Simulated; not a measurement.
# Simulated STM of H-type VSe2, 2 layers, 3R stacking, part 5 of 5

Aim: Tersoff-Hamann images and vacuum spectra of H-type VSe2, 2 layers, 3R stacking.

Plane-wave DFT, LDA, built-in PAW (the session's first sound run).

So far, work function, upper face (eV): step 3 (images and spectra, LDA) 5.73; step 4 (another functional: hamiltonian.xc = "pbe") 5.40; step 5 (another functional: hamiltonian.xc = "r2scan") 5.34.

## 7. The same run with other settings: hamiltonian.xc = "rpbe" and basis.xc_grid = 3

This step: plane-wave DFT, LDA, built-in PAW; Tersoff-Hamann images, but for the change named below.

Another changed input: it repeats the earlier run that gave the images with hamiltonian.xc from lda to rpbe and basis.xc_grid to 3; its output block differs too.

Contents of input.yaml:

```yaml
crystal:
  lattice:
    - [3.2338606538, 0.0, 0.0]
    - [-1.6169303269, 2.8006054785, 0.0]
    - [0.0, 0.0, 26.2296529731]
  atoms:
    - { symbol: Se, position: [0.3333333333, 0.6666666667, 0.3240607113], spin: 0.01 }
    - { symbol: V, position: [0.0, 0.0, 0.3847232326], spin: -0.47 }
    - { symbol: Se, position: [0.3333333333, 0.6666666667, 0.4443779176], spin: 0.01 }
    - { symbol: Se, position: [0.6666666667, 0.3333333333, 0.5556888311], spin: 0.01 }
    - { symbol: V, position: [0.3333333333, 0.6666666667, 0.6155043609], spin: -0.49 }
    - { symbol: Se, position: [0.6666666667, 0.3333333333, 0.6759392887] }
magnetization:
  spin_polarized: true
kpoints:
  mp_grid: { grid: [24, 24, 1] }
hamiltonian:
  xc: rpbe
scf:
  occupations: { method: fermi_dirac, width: 0.05 }
  convergence: { dr2_threshold: 1.0e-09 }
  n_extra_bands: 13
efield:
  axis: 3
  dipole_correction: true
  ramp_position: 0.97
  ramp_width: 0.06
output:
  band_densities: [{ e_range: [-1.5, 0] }, { e_range: [0, 1.5] }]
  write_potential: true
  write_density: true
  volumetric_format: npy
basis:
  xc_grid: 3
```

Started as:

```sh
$ dft run input.yaml --threads 8 --pin off --max-ram 12288MiB --backend cpu --events-out ev --progress --plain --runs-dir out
```

Numbers of over 12 decimals in the logs are rounded to 6 here.

The log of the run:

```text
[...]
Crystal: 6 atoms, lattice volume = 237.556 Å³
Basis set: ecut = 420 eV, 4695 PW (Γ), exchange–correlation on 72×72×540 points (27 copies of the dense FFT grid, shifted against one another)
Bands: 58, of which v1, the nominal top of the filled ones, is band 45 counted from 1 (44 counted from 0)
Symmetry: 6 space group operations
k-points: 61 of 576 (time reversal used)
[...]
Starting moments: Σ|m| = 0.99 μB on 5 of 6 sites
[...]
SCF iter   1: F=—  HF=-27736.689475 eV  |F-HF|=—  |Δ(HF+E_count)|=         —  Δρ=1.92e-2 (↑1.29e-2 ↓1.92e-2)  dr2=5.34e0  dr2_m=1.01e-1  M=-0.419 μB ∫|m|=0.488 μB  β_m=0.55  ethr=3.10e-3  p=-0.000 e·Å  D=-1.87e-8 V/Å  ΔV_dip=0.00 eV  dr2_dipole=9.73e-1  V_vac-E_F(+/−)=6.20/6.20 eV  ⟨swp⟩=10.2  Hψ=32077  notcnv=0  defer=51
[...]
SCF iter  23: F=-27737.918286 eV  HF=-27737.918286 eV  |F-HF|=7.64e-11  |Δ(HF+E_count)|=  4.37e-11  Δρ=3.52e-8 (↑1.91e-8 ↓3.52e-8)  dr2=9.07e-12  dr2_m=5.12e-13  M=-1.768 μB ∫|m|=2.181 μB  ethr=1.00e-12  p=0.001 e·Å  D=7.69e-4 V/Å  ΔV_dip=-0.02 eV  dr2_dipole=5.86e-13  V_vac-E_F(+/−)=5.26/5.28 eV  ⟨swp⟩=10.7  Hψ=27819  notcnv=0
SCF 1 converged in 23 iterations: F = -27737.918286 eV  dr2 = 9.07e-12
[...]
SCF converged after 23 iterations
Magnetization: -1.7681 μB (44.1159 up, 45.8841 down)
Absolute magnetization: 2.1722 μB (∫|ρ↑−ρ↓|, with the PAW one-centre terms)
[...]
Per-site moments (μB) at R_I (Å): [(0.034158, 1.011906), (-0.770769, 1.004868), (0.034893, 1.004868), (0.035614, 1.005986), (-0.763231, 1.005986), (0.031153, 1.010311)]
Free energy (F): -27737.918286 eV
[...]
Internal energy: -27737.903050 eV  (E = F + TS)
E sigma→0 (E₀):  -27737.910668 eV
Entropy (-TS):   -0.015237 eV (-2.539 meV/atom)
Fermi energy:    2.733142 eV
Dipole field:    D = 0.000768 V/Å  (p = 0.001008 e·Å, saw-weighted, corrected)
Work function:   Φ+ = 5.2615 eV   Φ− = 5.2816 eV
[...]
--- Band table (eV; the first three rows and the last of 122) ---
  k-point 0 ↑: bands = [... 41 lower, 2.2399, 2.2668, 2.2668, 3.3681, 3.9687, 5.6761, 5.6761, 5.7918, ... 9 higher]
  k-point 1 ↑: bands = [... 41 lower, 2.2294, 2.2342, 2.2600, 3.3675, 3.9353, 5.6018, 5.6938, 5.7003, ... 9 higher]
  k-point 2 ↑: bands = [... 41 lower, 2.1235, 2.1349, 2.2707, 3.3608, 3.8319, 5.4253, 5.4821, 5.6910, ... 9 higher]
  k-point 60 ↓: bands = [... 41 lower, -0.3489, 1.0797, 1.1561, 2.7199, 2.7332, 3.5671, 3.5802, 4.6418, ... 9 higher]
--- Band densities, each state counted as filled ---
  window                                       electrons  max residual (eV)  cut levels
  e_range: [-1.5, 0]                 3.475694 + 4.335069             2.8e-6           0
  e_range: [0, 1.5]                  1.916667 + 2.237847             4.9e-4           0
```

Elapsed: 48 s, on 8 threads of Arm Neoverse V2, shared host; peak memory 2.2 GiB.

Numbers from this step:

- energy at zero smearing: -27737.9107 eV
- total moment: -1.768 μB
- site moments: 0.03416, -0.7708, 0.03489, 0.03561, -0.7632, 0.03115 μB
- work function, upper face: 5.261 eV
- work function, lower face: 5.282 eV
- dipole along the normal: 0.001008 e·Å
- decay constant at -1.5 V: 1.313 Å⁻¹
- decay constant at +1.5 V: 1.152 Å⁻¹
- step between the vacuum levels: -0.02013 eV

Tip height over the top atom over a1 and a2. Constant current at the density 2.013e-04 e/Å^3, sample bias -1.5 V.

Ten even steps from '_' (2.78 Å) to '@' (3.17 Å):
```
::::------========++++++++++++========------::::
--------------==================----------------
------------------------------------------------
----------::::::::::::::::::::::----------------
====----::::::............::::::----============
====----::::....______....::::----====++++++++++
++====--::....________....::--====++++++****++++
++====--::..__________..::--====++**************
++++==--::..________..::--==++++****########****
**++==--::..______..::--==++****####%%%%%%####**
**++==--::........::--==++**####%%%%%%%%%%%%####
**++==--::......::--==++**####%%%%@@@@@@%%%%####
**++==--::::::::--==++**####%%%%@@@@@@@@%%%%####
**++==--::::::--==++**####%%@@@@@@@@@@@@@@%%####
++====--::::--====++**##%%%%@@@@@@@@@@@@%%%%##**
++==----------==++**##%%%%@@@@@@@@@@@@@@%%%%##**
++==--------==++****##%%@@@@@@@@@@@@@@@@%%##****
====------====++**##%%%%@@@@@@@@@@@@@@%%%%##**++
==--------==++++**##%%%%@@@@@@@@@@@@%%%%##**++++
----------==++****##%%%%%%%%@@%%%%%%%%##****++==
----------==++****####%%%%%%%%%%%%####****++==--
--::------==++++****##############****++++==----
::::------==++++******########******++++==------
::::------====++++++**********++++++====------::
```
Columns: a1 from 0 to 0.958; rows upwards: a2 from 0 to 0.958.

Tip height over the top atom over a1 and a2. Constant current at the density 1.939e-04 e/Å^3, sample bias -1.5 V, tip polarisation 0.4 along the up spin.

Ten even steps from '0' (2.77 Å) to '9' (3.17 Å):
```
223334444555555444433322
333333344444444433333333
333333333333333333333333
333332222222222233333333
443322211111122233444444
443322110001122334455555
544321100001123445556655
544321000001234456666666
554321000012345566777766
654321000123456677888776
654321111234567788888877
654321112345677889998877
654322223456778999999877
654322234567789999999877
544322344567899999999876
543333345678899999998876
543333456678999999998766
443334456788999999988765
433334556788999999887655
333334566788899988876654
333334566778888887766543
323334556677777776655433
223334556667777666554333
223334455566666555443332
```
Columns: a1 from 0 to 0.958; rows upwards: a2 from 0 to 0.958.

Tip height over the top atom over a1 and a2. Constant current at the density 7.640e-05 e/Å^3, sample bias +1.5 V.

Ten even steps from '_' (2.89 Å) to '@' (3.08 Å):
```
++++++++++++++++++++++====++++++++++++++++++++++
++++++++++==========------==========++++++++++++
++++++======--------::::--------======++++++++++
++++++====----::::::..::::::----====++++++++++++
++++====--::::............::::--====++++********
++++==----::....______....::----==++++**********
++++==--::....________....::--==++++************
++++==--::..__________..::--==++++**##########**
++++==--::..________..::--==++++**############**
++++--::....______....::--++++**####%%%%%%####**
++==--::::........::::--==++**##%%%%%%%%%%%%##**
++==----::......::----==++**##%%%%@@@@@@%%%%##**
++++==--::::::::--==++++**##%%%%@@@@@@@@%%%%##**
++++==----::----==++++**##%%@@@@@@@@@@@@@@%%##**
++++==--------==++++**##%%%%@@@@@@@@@@@@%%%%##**
++++==========++++**##%%%%@@@@@@@@@@@@@@%%%%##**
++++========++++**####%%@@@@@@@@@@@@@@@@%%####**
++++++==++++++**####%%%%@@@@@@@@@@@@@@%%%%####**
++++++++++++****####%%%%@@@@@@@@@@@@%%%%####****
++++++++++******####%%%%%%%%@@%%%%%%%%####******
++++++++++******######%%%%%%%%%%%%######******++
++++++++++******######################******++++
++++++++++********************************++++++
++++++++++++++++++++++++++++++++++++++++++++++++
```
Columns: a1 from 0 to 0.958; rows upwards: a2 from 0 to 0.958.

Tip height over the top atom over a1 and a2. Constant current at the density 7.585e-05 e/Å^3, sample bias +1.5 V, tip polarisation 0.4 along the up spin.

Ten even steps from '_' (2.86 Å) to '@' (3.10 Å):
```
++++++++++++++++++++++++++++++++++++++++++++++++
++++++++==============================++++++++++
++++++======--------------------======++++++++++
++++======----::::::::::::::----======++++++++++
++++====--::::............::::--====++++++****++
++++==----::....______....::----==++++**********
++++==--::....________....::--==++++************
++++==--::..__________..::--==++++****######****
++++==--::..________..::--==++++**############**
++++==--::..______..::--==++++**####%%%%%%####**
**++==--::........::--==++****##%%%%%%%%%%%%##**
**++==--::......::--==++****##%%%%@@@@@@%%%%##**
**++==--::::::::--==++****##%%%%@@@@@@@@%%%%##**
++++==----::----==++++**##%%@@@@@@@@@@@@@@%%##**
++++==--------==++++**##%%%%@@@@@@@@@@@@%%%%##**
++++==========++++**##%%%%@@@@@@@@@@@@@@%%%%##**
++++========++++**####%%@@@@@@@@@@@@@@@@%%####**
++++======++++****##%%%%@@@@@@@@@@@@@@%%%%##****
++++++++++++****####%%%%@@@@@@@@@@@@%%%%####****
++++++++++++****####%%%%%%%%@@%%%%%%%%####****++
++++++++++******######%%%%%%%%%%%%######******++
++++++++++********##################********++++
++++++++++++****************************++++++++
++++++++++++++++++++++******++++++++++++++++++++
```
Columns: a1 from 0 to 0.958; rows upwards: a2 from 0 to 0.958.

Site moment by atom:

```
atom  site moment (μB)
 Se1             0.034
  V2            -0.771
 Se3             0.035
 Se4             0.036
  V5            -0.763
 Se6             0.031
```

```
                                                   quantity  this run  earlier run  difference
                             work function, upper face (eV)     5.261        5.725       -0.46
                              dipole along the normal (e·Å)  0.001008      9.89e-4      1.9e-5
                                          total moment (μB)    -1.768       -1.091       -0.68
                             decay constant at -1.5 V (Å⁻¹)     1.313        1.373      -0.060
               corrugation at -1.5 V, setpoint from 3 Å (Å)    0.3900       0.4016      -0.012
corrugation at -1.5 V, setpoint from 3 Å, polarised tip (Å)    0.4022       0.4127      -0.011
                             decay constant at +1.5 V (Å⁻¹)     1.152        1.234      -0.082
               corrugation at +1.5 V, setpoint from 3 Å (Å)    0.1905       0.2083      -0.018
```

What moves beyond 0.01 in its unit (for the dipole 0.5 % and 5e-5 e·Å, for corrugations under 0.1 Å a tenth of their size): work function, upper face (-0.464 eV), total moment (-0.677 μB), decay constant at +1.5 V (-0.082 Å⁻¹), decay constant at -1.5 V (-0.0598 Å⁻¹) and corrugation at +1.5 V, setpoint from 3 Å (-0.0178 Å), among others.

## 8. What came out

```yaml
work_function: 5.73 eV
filled_states_sample_bias_minus_1_v_setpoint_the_mean_density_at_3_a: corrugation 0.30 Å, highest over Se
filled_states_sample_bias_minus_1_v_setpoint_the_mean_density_at_4p5_a: corrugation 0.070 Å, highest over Se
filled_states_sample_bias_minus_1p5_v_setpoint_the_mean_density_at_3_a: corrugation 0.40 Å, highest over Se
filled_states_sample_bias_minus_1p5_v_setpoint_the_mean_density_at_4p5_a: corrugation 0.11 Å, highest over Se
filled_states_sample_bias_minus_2p5_v_setpoint_the_mean_density_at_3_a: corrugation 0.36 Å, highest over Se
filled_states_sample_bias_minus_2p5_v_setpoint_the_mean_density_at_4p5_a: corrugation 0.10 Å, highest over Se
empty_states_sample_bias_plus_1_v_setpoint_the_mean_density_at_3_a: corrugation 0.29 Å, highest over Se
empty_states_sample_bias_plus_1_v_setpoint_the_mean_density_at_4p5_a: corrugation 0.055 Å, highest over Se
empty_states_sample_bias_plus_1p5_v_setpoint_the_mean_density_at_3_a: corrugation 0.21 Å, highest over Se
empty_states_sample_bias_plus_1p5_v_setpoint_the_mean_density_at_4p5_a: corrugation 0.044 Å, highest over Se
empty_states_sample_bias_plus_2p5_v_setpoint_the_mean_density_at_3_a: corrugation 0.062 Å, highest 1.9 Å off the nearest upper atom (Se)
empty_states_sample_bias_plus_2p5_v_setpoint_the_mean_density_at_4p5_a: corrugation 0.015 Å, highest 1.9 Å off the nearest upper atom (Se)
```

In words: The bright spots lie over Se in the filled states and over Se or, by bias and height, over a site between the upper atoms in the empty states, with corrugations from 0.015 to 0.40 Å. Between 3 and 5 Å the density falls as exp(−2κz) with κ from 1.10 to 1.39 Å⁻¹, so the current drops by a factor of 9.0 to 16 per ångström. A spin-polarised tip changes the corrugation; over all biases run the largest change is from 0.21 to 0.24 Å. The Tersoff-Hamann model takes an s-wave tip and leaves out forces between tip and sample. The magnetic order is the one reached from the typed start; other orders were not compared. Spin-orbit coupling is left out.

[Logs are printed without paths, hosts, clocks, repeated set-up lines and the standing remarks that a program may print on its own settings, such as how far it seeks lower states.]

[Hosts, paths, dates, database ids (printed as entryN), source tags and the programs' standing remarks are cut or masked in the printed files.]
